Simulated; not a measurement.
# A bimetallic surface: Nb on Al(100), half in the top layer, both faces, part 3 of 5

Wanted: the photoemission signature of Nb on Al(100), half in the top layer, both faces.

DFT, r2SCAN, plane-wave PAW, default files, scalar-relativistic.

So far, work function, upper face (eV): step 2 (the clean face) 4.37; step 3 (relaxing the atoms) 4.40.

## (4) Layer-resolved bands, DOS and potential (continued)

A(k,E), total over k along the path and E. Zero: Fermi level.

Ten even steps from '_' (0.02 eV⁻¹) to '@' (4.59 eV⁻¹), each cell a mean:
```
--..--==--::..++==--..::--==--------____----::::----------::==++++----
==--::--::::--::..__====--::..::==--++::::==--::--..__..--::==--....==
--==--++++++::..::::==..______..::----++==--==::..::__::..::..==__==--
::--##::==--==--::**------------==++++::--==..::::::==..--::----++::::
::::==++::++==--++==::::....::::..::==**::::==::----======**++**@@--::
++++..--++::--++**::::______________..::==::..::......--::==::====++++
..----==--..::==..::__..__________..--==++--..______..::++--##::::==..
++======--****==::::::..::::::::--++==::..==::::::::::--..--::++::==++
++::::..++**++==--====--========--..--==..__::__::......--::--::....++
==++--++==::..::::::::::..________--::----__..::..::==--::::::--++====
::--++--..--==..__....__::......--..____--====::----::..::::..::==**::
##++======::..--::........::::::______::==::__--::....--::....::----##
@@##--==--..____..::::::....______::::......::::------..____..::..++@@
::--::__..::..______..__::::::::::..______----..++++--::..::::::++**::
__..::____..::..________..________________..::::____....::------++..__
____..::______::::..______________________::::==______..--::..==::____
____::..::______..::____________________::__==__::--++++--::++--______
________....________::..____________..::__..__..====::....==--________
______::__::..________..__________::::____::__**______..==--__________
________..__::..::______..::::::::______::____....::==**--____________
________--____....--..________________::____--__**++--..______________
__________::________::::____________::____::__________________________
```
Columns: k along the path (Å⁻¹) from 0 to 3.75; rows upwards: E (eV) from -7.7 to 2.24.

A(k,E), top over k along the path and E. Zero: Fermi level.

Values in eV⁻¹, 12 rows by 16 columns, each cell a mean:
```
0.56 0.55 0.52 0.52 0.40 0.79 0.68 0.74 0.49 0.57 0.58 0.65 0.62 0.65 0.70 0.60
0.67 0.70 0.68 0.44 0.61 0.43 0.34 0.61 0.79 0.78 0.62 0.36 0.39 0.36 0.36 0.59
0.58 0.79 0.73 0.76 0.75 0.43 0.51 0.53 0.74 0.69 0.52 0.66 0.74 0.93 1.02 0.66
0.36 0.64 0.60 0.84 0.47 0.28 0.11 0.18 0.62 0.83 0.35 0.20 0.53 0.85 0.70 0.36
0.48 0.47 0.88 0.70 0.74 0.69 0.79 0.74 0.68 0.31 0.45 0.41 0.45 0.57 0.50 0.46
0.70 0.72 0.59 0.39 0.30 0.35 0.23 0.41 0.28 0.54 0.55 0.58 0.54 0.42 0.63 0.81
1.29 0.77 0.39 0.39 0.40 0.32 0.40 0.24 0.34 0.45 0.45 0.47 0.42 0.25 0.44 1.09
0.42 0.27 0.33 0.14 0.10 0.31 0.32 0.31 0.17 0.19 0.47 0.64 0.42 0.48 0.60 0.54
0.11 0.32 0.08 0.33 0.18 0.07 0.12 0.13 0.07 0.27 0.48 0.13 0.43 0.55 0.43 0.07
0.07 0.18 0.29 0.05 0.24 0.21 0.07 0.04 0.23 0.20 0.25 0.73 0.47 0.38 0.18 0.10
0.03 0.08 0.18 0.28 0.08 0.16 0.29 0.32 0.14 0.19 0.26 0.19 0.34 0.18 0.04 0.02
0.02 0.05 0.14 0.14 0.33 0.18 0.06 0.04 0.25 0.16 0.20 0.24 0.07 0.02 0.01 0.02
```
Columns: k along the path (Å⁻¹) from 0 to 3.75; rows upwards: E (eV) from -7.7 to 2.24.

A(k,E), middle over k along the path and E. Zero: Fermi level.

Ten even steps from '_' (0.00 eV⁻¹) to '@' (1.90 eV⁻¹), each cell a mean:
```
::..--..______====..__..__________==____..______________..__==--==::::
....::::__..--::____--______________::____..____________..__::==..__..
__..--======..........______________....__________________..__**______
..::++..------::..==..____________::::__..::____......____....::::....
..::--::..::::::==..________________..--....::......::::::::::--@@::..
==++..__::........______________________........__________..__..++++==
..==::....____..____________________........________________......##..
@@**++++::::----..________________..______..__..::::..______..::..++@@
##::::..====--....______........______..________..______......____..##
::--..----..__________________________::..__________..::..........==::
__..--..__....__________________________--::::........__........--..__
::::::--::..__..______________________..--____..______..............::
##==--::..__________________________..____......__....______......==##
..--______..________________......________==..__--::............--++..
__....______..____________________________......________........**____
____::..______....________________________..::::________......**::____
____::....________..____________________..__==__....::::....**--______
______......________..________________..______..::::..__..++==________
______==__..______________________....____..__**______..**++__________
________..__..__..______......::..______..____..::--**@@==____________
________==____..__..__________________..____..__@@@@**..______________
__________::________....____________..____..__....____________________
```
Columns: k along the path (Å⁻¹) from 0 to 3.75; rows upwards: E (eV) from -7.7 to 2.24.

Peaks of A(k,E) at the labelled points: for each region the eleven nearest the zero at most, each over 6 % of that point's highest, less those above the energy where the solved bands run out; weight and spread sum the levels within three half widths or 0.3 eV, so near peaks share levels. Peaks of the spectral function, the first 40 of 87 rows:

| point | weight on | E (eV) | A (1/eV) | weight near the peak | rms spread of levels (eV) |
| --- | --- | --- | --- | --- | --- |
| M | total | -2.48 | 1.197 | 0.212 | 0 |
| M | total | -2.08 | 3.289 | 0.907 | 0 |
| M | total | -1.72 | 2.509 | 0.564 | 0 |
| M | total | -1.4 | 3.849 | 2.148 | 0.119 |
| M | total | -1.16 | 4.114 | 2.148 | 0.119 |
| M | total | -0.2 | 4.784 | 1.545 | 0.026 |
| M | total | 0.5 | 2.053 | 0.729 | 0.071 |
| M | total | 1.18 | 2.663 | 0.739 | 0 |
| M | total | 1.6 | 3.13 | 1.131 | 0.074 |
| M | total | 2.14 | 2.436 | 0.934 | 0.093 |
| M | total | 2.32 | 2.032 | 0.934 | 0.093 |
| M | top | -2.48 | 0.518 | 0.102 | 0 |
| M | top | -2.08 | 1.315 | 0.379 | 0 |
| M | top | -1.72 | 0.494 | 0.09 | 0 |
| M | top | -1.4 | 0.832 | 0.385 | 0.103 |
| M | top | -0.2 | 1.56 | 0.506 | 0.026 |
| M | top | 0.5 | 0.661 | 0.239 | 0.074 |
| M | top | 1.18 | 1.191 | 0.337 | 0 |
| M | top | 1.58 | 1.399 | 0.477 | 0.067 |
| M | top | 2.14 | 0.883 | 0.328 | 0.091 |
| M | top | 2.32 | 0.69 | 0.328 | 0.091 |
| M | middle | -2.08 | 0.657 | 0.148 | 0 |
| M | middle | -1.72 | 1.519 | 0.383 | 0 |
| M | middle | -1.4 | 2.181 | 1.376 | 0.122 |
| M | middle | -1.16 | 2.944 | 1.376 | 0.122 |
| M | middle | -0.2 | 1.662 | 0.533 | 0.026 |
| M | middle | 0.5 | 0.729 | 0.25 | 0.065 |
| M | middle | 1.18 | 0.28 | 0.065 | 0 |
| M | middle | 1.74 | 0.53 | 0.177 | 0.074 |
| M | middle | 2.14 | 0.669 | 0.279 | 0.094 |
| M | middle | 2.32 | 0.651 | 0.279 | 0.094 |
| Γ | total | -3.4 | 0.477 | 0.08 | 0 |
| Γ | total | -3.02 | 1.848 | 0.958 | 0.143 |
| Γ | total | -2.74 | 1.649 | 0.958 | 0.143 |
| Γ | total | -1.58 | 3.245 | 1.713 | 0.129 |
| Γ | total | -1.34 | 2.872 | 1.713 | 0.129 |
| Γ | total | -0.16 | 0.615 | 0.147 | 0 |
| Γ | total | 0.44 | 2.834 | 1.304 | 0.074 |
| Γ | total | 0.56 | 2.853 | 1.304 | 0.074 |
| Γ | total | 1.46 | 1.879 | 0.547 | 0 |

The DOS has structure finer than the step of the table below, so its rows give means over 0.5 eV, whole bins alone (the curve runs from -13.5 to 2.08 eV). Peaks (eV: height): total -1.32: 13.1, 0.47: 17.6; Al 3p -5.62: 3.44, -2.92: 5.23, -1.43: 5.78, 0.47: 6.33; Nb 4d -1.93: 5.52, 0.47: 8.21; Al 3s -5.72: 1.97, -4.42: 1.74, -3.62: 2.03, 0.47: 1.94; Nb 5s -5.42: 0.317, -0.03: 0.535, 1.18: 0.481, 1.77: 0.482.

* holds the states left over by the projection beside any projected weight of its own. The DOS by E, zero at the Fermi level; means over each step; values in states/eV/cell:

| E (eV) | total | Al 3p | Nb 4d | Al 3s | Nb 5s | Nb 5p* |
| --- | --- | --- | --- | --- | --- | --- |
| -12.5 | 0 | 0 | 0 | 0 | 0 | 0 |
| -12.0 | 0.0417 | 0.00936 | 8.7e-5 | 0.0284 | 0.00367 | 1.4e-4 |
| -11.5 | 1.05 | 0.320 | 0.00373 | 0.644 | 0.0762 | 0.00382 |
| -11.0 | 1.39 | 0.623 | 0.0102 | 0.692 | 0.0614 | 0.00631 |
| -10.5 | 1.29 | 0.698 | 0.0145 | 0.541 | 0.0341 | 0.00691 |
| -10.0 | 1.86 | 0.992 | 0.0213 | 0.709 | 0.122 | 0.0125 |
| -9.5 | 2.84 | 1.54 | 0.0429 | 1.06 | 0.173 | 0.0234 |
| -9.0 | 2.89 | 1.70 | 0.0655 | 1.01 | 0.0963 | 0.0264 |
| -8.5 | 2.37 | 1.42 | 0.0790 | 0.765 | 0.0849 | 0.0212 |
| -8.0 | 3.71 | 2.14 | 0.131 | 1.19 | 0.213 | 0.0357 |
| -7.5 | 4.15 | 2.34 | 0.146 | 1.39 | 0.227 | 0.0482 |
| -7.0 | 4.26 | 2.50 | 0.217 | 1.34 | 0.144 | 0.0529 |
| -6.5 | 4.45 | 2.58 | 0.321 | 1.37 | 0.124 | 0.0550 |
| -6.0 | 4.72 | 2.58 | 0.415 | 1.48 | 0.188 | 0.0577 |
| -5.5 | 6.04 | 3.24 | 0.590 | 1.85 | 0.273 | 0.0825 |
| -5.0 | 5.00 | 2.75 | 0.593 | 1.35 | 0.232 | 0.0771 |
| -4.5 | 6.28 | 3.42 | 0.985 | 1.55 | 0.219 | 0.103 |
| -4.0 | 7.29 | 3.87 | 1.42 | 1.61 | 0.262 | 0.136 |
| -3.5 | 8.96 | 4.60 | 2.15 | 1.79 | 0.253 | 0.173 |
| -3.0 | 9.80 | 4.76 | 3.25 | 1.35 | 0.268 | 0.170 |
| -2.5 | 9.32 | 3.75 | 3.94 | 1.23 | 0.239 | 0.162 |
| -2.0 | 11.2 | 4.36 | 5.16 | 1.24 | 0.199 | 0.225 |
| -1.5 | 12.3 | 5.29 | 5.17 | 1.25 | 0.255 | 0.308 |
| -1.0 | 10.5 | 4.05 | 4.46 | 1.31 | 0.324 | 0.313 |
| -0.5 | 8.71 | 2.90 | 3.82 | 1.28 | 0.405 | 0.302 |
| 0.0 | 13.7 | 4.29 | 6.82 | 1.61 | 0.481 | 0.465 |
| 0.5 | 16.1 | 5.78 | 7.44 | 1.80 | 0.404 | 0.638 |
| 1.0 | 12.1 | 4.40 | 5.34 | 1.34 | 0.388 | 0.596 |
| 1.5 | 10.0 | 3.87 | 3.88 | 1.20 | 0.436 | 0.615 |

This run's widths, added to any smearing of the DOS itself: Gaussian 0.35 eV, Lorentzian 0.05 eV. The intensity by binding energy, zero at the Fermi level; values in % of the maximum within 13 eV:

| binding energy (eV) | 21.2 eV | 100 eV | 250 eV | 1486.7 eV | 9251.7 eV |
| --- | --- | --- | --- | --- | --- |
| -1.0 | 0.589 | 0.577 | 0.600 | 0.616 | 0.692 |
| -0.5 | 1.76 | 1.61 | 1.76 | 1.80 | 1.97 |
| 0.0 | 54.7 | 46.9 | 53.9 | 55.2 | 59.1 |
| 0.5 | 72.0 | 71.0 | 73.2 | 75.5 | 88.2 |
| 1.0 | 84.5 | 85.0 | 86.0 | 87.2 | 93.9 |
| 1.5 | 96.6 | 98.9 | 98.5 | 98.0 | 96.9 |
| 2.0 | 96.4 | 87.7 | 96.3 | 97.0 | 93.8 |
| 2.5 | 74.5 | 73.3 | 76.2 | 77.7 | 82.6 |
| 3.0 | 61.2 | 69.5 | 65.4 | 67.1 | 78.7 |
| 3.5 | 41.3 | 63.0 | 48.8 | 52.0 | 75.3 |
| 4.0 | 28.0 | 48.1 | 35.0 | 38.6 | 63.9 |
| 4.5 | 19.9 | 37.5 | 26.4 | 30.5 | 56.1 |
| 5.0 | 12.4 | 30.8 | 18.7 | 22.4 | 48.0 |
| 5.5 | 12.1 | 35.4 | 20.2 | 25.5 | 59.4 |
| 6.0 | 8.83 | 29.5 | 15.8 | 20.0 | 46.9 |
| 6.5 | 7.01 | 25.2 | 13.4 | 17.3 | 41.0 |
| 7.0 | 4.94 | 22.5 | 11.1 | 15.1 | 39.3 |
| 7.5 | 3.63 | 22.8 | 10.2 | 14.6 | 42.8 |
| 8.0 | 3.18 | 18.1 | 8.58 | 12.5 | 37.2 |
| 8.5 | 1.98 | 11.2 | 5.38 | 7.87 | 22.4 |
| 9.0 | 1.80 | 12.6 | 5.88 | 9.18 | 27.5 |
| 9.5 | 1.38 | 12.4 | 5.57 | 9.31 | 31.1 |
| 10.0 | 0.779 | 7.40 | 3.43 | 6.09 | 21.1 |
| 10.5 | 0.544 | 4.71 | 2.32 | 4.30 | 13.9 |
| 11.0 | 0.431 | 5.17 | 2.52 | 5.15 | 18.0 |
| 11.5 | - | 4.04 | 1.96 | 4.46 | 16.8 |
| 12.0 | - | 0.383 | 0.198 | 0.410 | 1.47 |
| 12.5 | - | 0.0971 | 0.0592 | 0.0878 | 0.238 |
| 13.0 | - | 0.0701 | 0.0451 | 0.0615 | 0.150 |
| 13.5 | - | 0.0563 | 0.0375 | 0.0489 | 0.112 |

Maxima picked by a test of local sharpness, so broad peaks and shoulders can be missing; peaks within 0.45 eV of a curve's cut are left out. Valence peaks, by row:

| photon energy (eV) | binding energy (eV) | height (% of the maximum within 13 eV) | main shell | its share (%) |
| --- | --- | --- | --- | --- |
| 21.2 | 1.8 | 100 | Nb 4d | 98.71 |
| 21.2 | 0.25 | 82.11 | Nb 4d | 98.82 |
| 100 | 10.95 | 5.21 | Al 3s | 48.7 |
| 100 | 7.2 | 23.91 | Al 3s | 45.25 |
| 100 | 6.55 | 25.62 | Al 3s | 42.82 |
| 100 | 5.6 | 35.45 | Al 3s | 40.62 |
| 100 | 1.4 | 100 | Nb 4d | 51.58 |
| 100 | 0.3 | 73.12 | Nb 4d | 59.55 |
| 250 | 6.55 | 13.48 | Nb 4d | 40.65 |
| 250 | 5.4 | 20.32 | Nb 4d | 50.01 |
| 250 | 1.8 | 100 | Nb 4d | 88.33 |
| 250 | 0.25 | 81.58 | Nb 4d | 89 |
| 1487 | 9.6 | 9.529 | Al 3s | 70.06 |
| 1487 | 7.2 | 15.61 | Al 3s | 59.37 |
| 1487 | 6.55 | 17.48 | Al 3s | 52.72 |
| 1487 | 5.5 | 25.51 | Al 3s | 46.14 |
| 1487 | 1.8 | 100 | Nb 4d | 86.81 |
| 1487 | 0.25 | 83.87 | Nb 4d | 85.07 |
| 9252 | 11.3 | 19.17 | Al 3s | 80.96 |
| 9252 | 9.65 | 32.51 | Al 3s | 71.76 |
| 9252 | 7.7 | 44.11 | Al 3s | 68.68 |
| 9252 | 7.25 | 42.68 | Al 3s | 73.13 |
| 9252 | 6.6 | 42.04 | Al 3s | 74.12 |
| 9252 | 5.55 | 59.55 | Al 3s | 67.25 |
| 9252 | 1.25 | 100 | Nb 4d | 53.1 |
| 9252 | 0.25 | 92.86 | Nb 4d | 49.69 |

The planar mean, electrostatic potential oscillates, so the rows of the table below give means over windows of 1.91 Å about each position, cut where the curve ends. Its maxima inside the range that stand out by 2 % of the span (Å: eV): 8.2: -4.35, 10.1: -3.01, 12.0: -3.01, 13.9: -4.35. Its minima: 7.4: -13.1, 9.1: -6.09, 11.0: -6.29, 12.9: -6.09, 14.7: -13.1.

From the Fermi level. Table of planar mean, electrostatic potential by z; means over each step:

| z (Å) | planar mean, electrostatic potential (eV) |
| --- | --- |
| 0.95 | 4.36 |
| 2.86 | 4.36 |
| 4.77 | 3.93 |
| 6.68 | -6.34 |
| 8.59 | -6.04 |
| 10.50 | -5.15 |
| 12.41 | -5.08 |
| 14.32 | -8.52 |
| 16.23 | 0.320 |
| 18.14 | 4.31 |
| 20.05 | 4.36 |

Shapes are the site's partial DOS without matrix elements, which overweights lines from ligand s bands. Intensity against emission energy less the core level's binding energy, zero at the Fermi level; read off at these points; values in % of the unpolarised maximum:

| emission energy less the core level's binding energy (eV) | Nb L-beta2 | Al K-beta | Al K-beta, E along x | Al K-beta, E along y | Al K-beta, E along z | Al L2,3 |
| --- | --- | --- | --- | --- | --- | --- |
| -13.50 | 1.24 | 1.01 | 1.04 | 0.998 | 0.983 | 0.0169 |
| -13.00 | 1.38 | 1.30 | 1.33 | 1.28 | 1.29 | 0.0293 |
| -12.50 | 1.56 | 1.93 | 1.91 | 1.85 | 2.04 | 0.526 |
| -12.00 | 1.78 | 3.92 | 3.62 | 3.58 | 4.55 | 8.35 |
| -11.50 | 2.07 | 8.52 | 8.20 | 8.25 | 9.10 | 30.5 |
| -11.00 | 2.43 | 13.8 | 14.8 | 14.6 | 11.8 | 38.7 |
| -10.50 | 2.90 | 18.2 | 20.6 | 19.3 | 14.6 | 34.8 |
| -10.00 | 3.49 | 24.9 | 26.0 | 24.9 | 23.8 | 44.7 |
| -9.50 | 4.25 | 32.2 | 32.5 | 31.8 | 32.3 | 58.5 |
| -9.00 | 5.18 | 35.8 | 39.0 | 35.8 | 32.6 | 56.2 |
| -8.50 | 6.35 | 38.6 | 43.5 | 37.6 | 34.9 | 52.4 |
| -8.00 | 7.81 | 45.8 | 48.8 | 42.5 | 46.0 | 67.4 |
| -7.50 | 9.66 | 52.4 | 54.1 | 48.0 | 55.0 | 80.0 |
| -7.00 | 12.0 | 55.8 | 60.4 | 51.7 | 55.2 | 80.3 |
| -6.50 | 15.0 | 57.7 | 64.7 | 52.6 | 55.7 | 79.5 |
| -6.00 | 18.7 | 61.8 | 69.1 | 55.0 | 61.3 | 89.3 |
| -5.50 | 23.4 | 67.0 | 75.1 | 61.4 | 64.6 | 99.5 |
| -5.00 | 29.5 | 69.1 | 78.1 | 66.5 | 62.8 | 87.0 |
| -4.50 | 37.9 | 76.6 | 86.2 | 76.5 | 67.1 | 88.5 |
| -4.00 | 48.9 | 87.1 | 90.7 | 89.1 | 81.5 | 97.3 |
| -3.50 | 62.2 | 95.6 | 92.2 | 102 | 92.9 | 98.0 |
| -3.12 | 73.2 | 97.7 | 93.9 | 106 | 92.9 | 86.1 |
| -3.00 | 76.6 | 97.1 | 93.6 | 106 | 92.1 | 81.8 |
| -2.50 | 89.6 | 92.9 | 86.9 | 101 | 90.7 | 73.8 |
| -2.00 | 98.2 | 96.1 | 84.5 | 108 | 95.1 | 73.1 |
| -1.62 | 99.9 | 99.9 | 84.4 | 116 | 98.9 | 73.1 |
| -1.50 | 99.5 | 99.6 | 84.0 | 116 | 98.9 | 74.0 |
| -1.00 | 92.6 | 86.2 | 78.1 | 92.6 | 87.1 | 76.4 |
| -0.50 | 78.9 | 63.9 | 59.5 | 65.0 | 63.8 | 70.5 |
| 0.00 | 59.6 | 38.0 | 32.2 | 39.1 | 36.7 | 39.9 |
| 0.50 | 39.4 | 14.8 | 12.0 | 15.1 | 14.1 | 6.44 |
| 1.00 | 24.8 | 5.93 | 5.11 | 6.14 | 5.72 | 0.231 |

Shapes are the site's partial DOS without matrix elements, which overweights lines from ligand s bands. Emission peaks, by row:

| line | energy (eV) | height (%) |
| --- | --- | --- |
| Nb L-beta2 | -1.65 | 100 |
| Al K-beta | -3.15 | 97.73 |
| Al K-beta | -1.6 | 100 |
| Al K-beta, E along x | -3.1 | 93.95 |
| Al K-beta, E along y | -3.1 | 106.1 |
| Al K-beta, E along y | -1.6 | 116.5 |
| Al K-beta, E along z | -9.3 | 33.17 |
| Al K-beta, E along z | -7.3 | 55.77 |
| Al K-beta, E along z | -5.55 | 64.7 |
| Al K-beta, E along z | -3.35 | 93.69 |
| Al K-beta, E along z | -1.55 | 99.05 |
| Al L2,3 | -11.1 | 38.93 |
| Al L2,3 | -9.35 | 59.14 |
| Al L2,3 | -7.3 | 81 |
| Al L2,3 | -5.55 | 99.99 |
| Al L2,3 | -3.7 | 100 |
| Al L2,3 | -1.05 | 76.47 |

Recipe: projected DOS times atomic cross section and asymmetry factor (unpolarised light, 45° from the beam), occupied states only, Fermi edge at 300 K, a Lorentzian width of 0.05 eV growing by 0 eV per eV of binding energy, and a resolution of 0.35 eV. Each atom is damped by exp[−depth/(λ cos θ)], θ = 75° from the normal, λ from the universal curve. Curves are cut 10 eV under the photon energy, above any shell that the free atom's threshold puts out of reach, or at the lower edge of the window: 11.2 eV at 21.2 eV, 13.6 eV at 100 eV, 13.6 eV at 250 eV, 13.6 eV at 1486.7 eV and 13.6 eV at 9251.7 eV. A star in tables and legends marks shells that hold the states left over by the projection (1.5 % of the filled ones), a stand-in for orbitals that the files don't project on. Matrix elements of the solid and inelastic losses aren't modelled, nor non-dipole terms, which matter above 3 keV.

How the area divides among the shells (%):

| shell | 21.2 eV | 100 eV | 250 eV | 1486.7 eV | 9251.7 eV |
| --- | --- | --- | --- | --- | --- |
| Al 3s | 1.2 | 22.3 | 10.7 | 21.7 | 49.9 |
| Al 3p | 1.6 | 35.7 | 12.0 | 6.4 | 3.0 |
| Nb 5s | 0.0 | 2.1 | 1.0 | 2.5 | 15.5 |
| Nb 4d | 97.1 | 39.6 | 76.2 | 68.9 | 30.3 |

Cost of the run (SCF, states at listed k-points, fields at the nuclei and DOS, r2SCAN, NbAl4, 20 atoms, k-mesh 8×8×1, cutoff 500 eV): 1.8 min of wall time on 4 threads of Arm Neoverse V2, shared host.

[end of part 3 of 5]

[Logs are printed without paths, hosts, clocks, repeated set-up lines and the standing remarks that a program may print on its own settings, such as how far it seeks lower states.]

[Hosts, paths, dates, database ids (printed as entryN), source tags and the programs' standing remarks are cut or masked in the printed files.]

[Maps of the electrostatic potential energy from the program leave out the sawtooth potential of an applied field or a dipole correction, so their vacuum need not be flat; work functions include it.]
